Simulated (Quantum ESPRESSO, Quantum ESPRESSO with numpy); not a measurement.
# GeBr2 (invented, CdI2 type): |S| of electrons against n = N_ionised, fitted and tested on a withheld row

System: GeBr2 (invented, CdI2 type), 1 Ge and 2 Br in the cell, space group P-3m1. Cell as run: a = 3.916, b = 3.916, c = 6.113 Å, angles 90.0, 90.0, 120.0°, 3 atoms. From the study “GeBr2 (invented, CdI2 type): polar coupling, polarons and model mobilities”.

Method: DFT LDA, scalar-relativistic, plane waves, PseudoDojo norm-conserving pseudopotentials (Quantum ESPRESSO 7.5). Settings shared by all rows: cutoff 78 Ry, fixed occupations. The relaxation-time mobilities include in-scattering, computed again from the inputs after a first pass without it. The continuum model cannot tell whether a carrier traps itself on a few atoms, as holes do in many halides and oxides. Two models stand side by side: the polaron model dresses the carrier and counts polar modes alone, while the relaxation-time model keeps the bare mass and adds acoustic and impurity scattering, so their mobilities need not agree. Hellwarth's formula also reads low where kT is well under the phonon energy, by about 3kT/2ħω. These are closed-form models on parabolic, isotropic bands, good for trends.

Parabolic valleys; elastic rates added, polar scattering with in-scattering (Rode's ladder).

Results; the value marked ? is withheld:

```tsv
n = N_ionised (cm⁻³)	|S| of electrons (μV/K)
1.000e15	951
1.000e16	753
1.000e17	?
1.000e18	362
1.000e19	187
1.000e20	57
```

Q: Fit the rows given and predict the |S| of electrons at n = N_ionised = 1.000e17 cm⁻³.

**Law.** For a non-degenerate semiconductor the Seebeck coefficient moves by (k/e) ln 10 = 198 μV/K for each decade of carriers, a straight line in log10 n. Only rows with |S| over 200 μV/K (a picked bound, near the onset of degeneracy) and past any maximum of |S| are used. In symbols, S = c0 + c1 log10 n, with |S| of electrons in μV/K.

**Fit.** Least squares on 3 rows: the means are 16.3333 for log10 n and 688.667 for the value; the sums about the means are Sxx = 4.66667 and Sxy = -915.667. So c1 = Sxy/Sxx = -196.21 and c0 = 688.667 − c1 × 16.3333 = 3893.5.

```tsv
n = N_ionised (cm⁻³)	log10 n	computed	fit	computed − fit
1.000e15	15	951	950.3	0.7
1.000e16	16	753	754.1	-1.1
1.000e18	18	362	361.7	0.3
```

The slope is -196 μV/K a decade, 99 % of the non-degenerate 198.

**Prediction.** At n = N_ionised = 1.000e17 cm⁻³, log10 n = 17, so the law predicts 557.9 μV/K. The computed value is 555 μV/K, 2.9 below the prediction (0.5 % of it). The row lies between fitted rows, so this is an interpolation.

Wall times in the study that this comes from, which may hold more runs than are used here (LDA, GeBr2, 3 atoms, cutoff 78 Ry), on shared hosts:

| program | run | k-mesh | dense mesh | hardware | runs | wall time |
| --- | --- | --- | --- | --- | --- | --- |
| Quantum ESPRESSO's pw.x | SCF | 6×6×4 | – | 4 MPI ranks of Arm Neoverse V2 | 1 | 9.1 s |
| Quantum ESPRESSO's pw.x | cell relaxation | 9×9×4 | – | 4 MPI ranks of Arm Neoverse V2 | 1 | 5.5 min |
| Quantum ESPRESSO's pw.x | SCF | 9×9×4 | – | 4 MPI ranks of Arm Neoverse V2 | 1 | 24 s |
| Quantum ESPRESSO's pw.x | states at fixed density | 18×18×8 | 18×18×8 | 4 MPI ranks of Arm Neoverse V2 | 1 | 86 s |
| Quantum ESPRESSO's pw.x | bands at fixed density | – | – | 4 MPI ranks of Arm Neoverse V2 | 10 | 2.7 to 80 s each |
| Quantum ESPRESSO's pw.x | relaxation of atoms | 6×6×4 | – | 4 MPI ranks of Arm Neoverse V2 | 6 | 51 s to 2 min each |
| Quantum ESPRESSO's ph.x | phonons by linear response | 9×9×4 | – | 4 MPI ranks of Arm Neoverse V2 | 1 | 11 min |
| Quantum ESPRESSO's dynmat.x | zone-centre modes, IR and Raman | 9×9×4 | – | 1 thread of Arm Neoverse V2 | 3 | 0.47 s each |

Each time is that of one step. Some steps read the files of earlier runs, which need not all be listed here.

[Launcher and loader lines and one remark on files are left out of these logs.]

[Logs are printed without paths, hosts, clocks, repeated set-up lines and the standing remarks that a program may print on its own settings, such as how far it seeks lower states.]

[Hosts, paths, dates, database ids (printed as entryN), source tags and the programs' standing remarks are cut or masked in the printed files.]
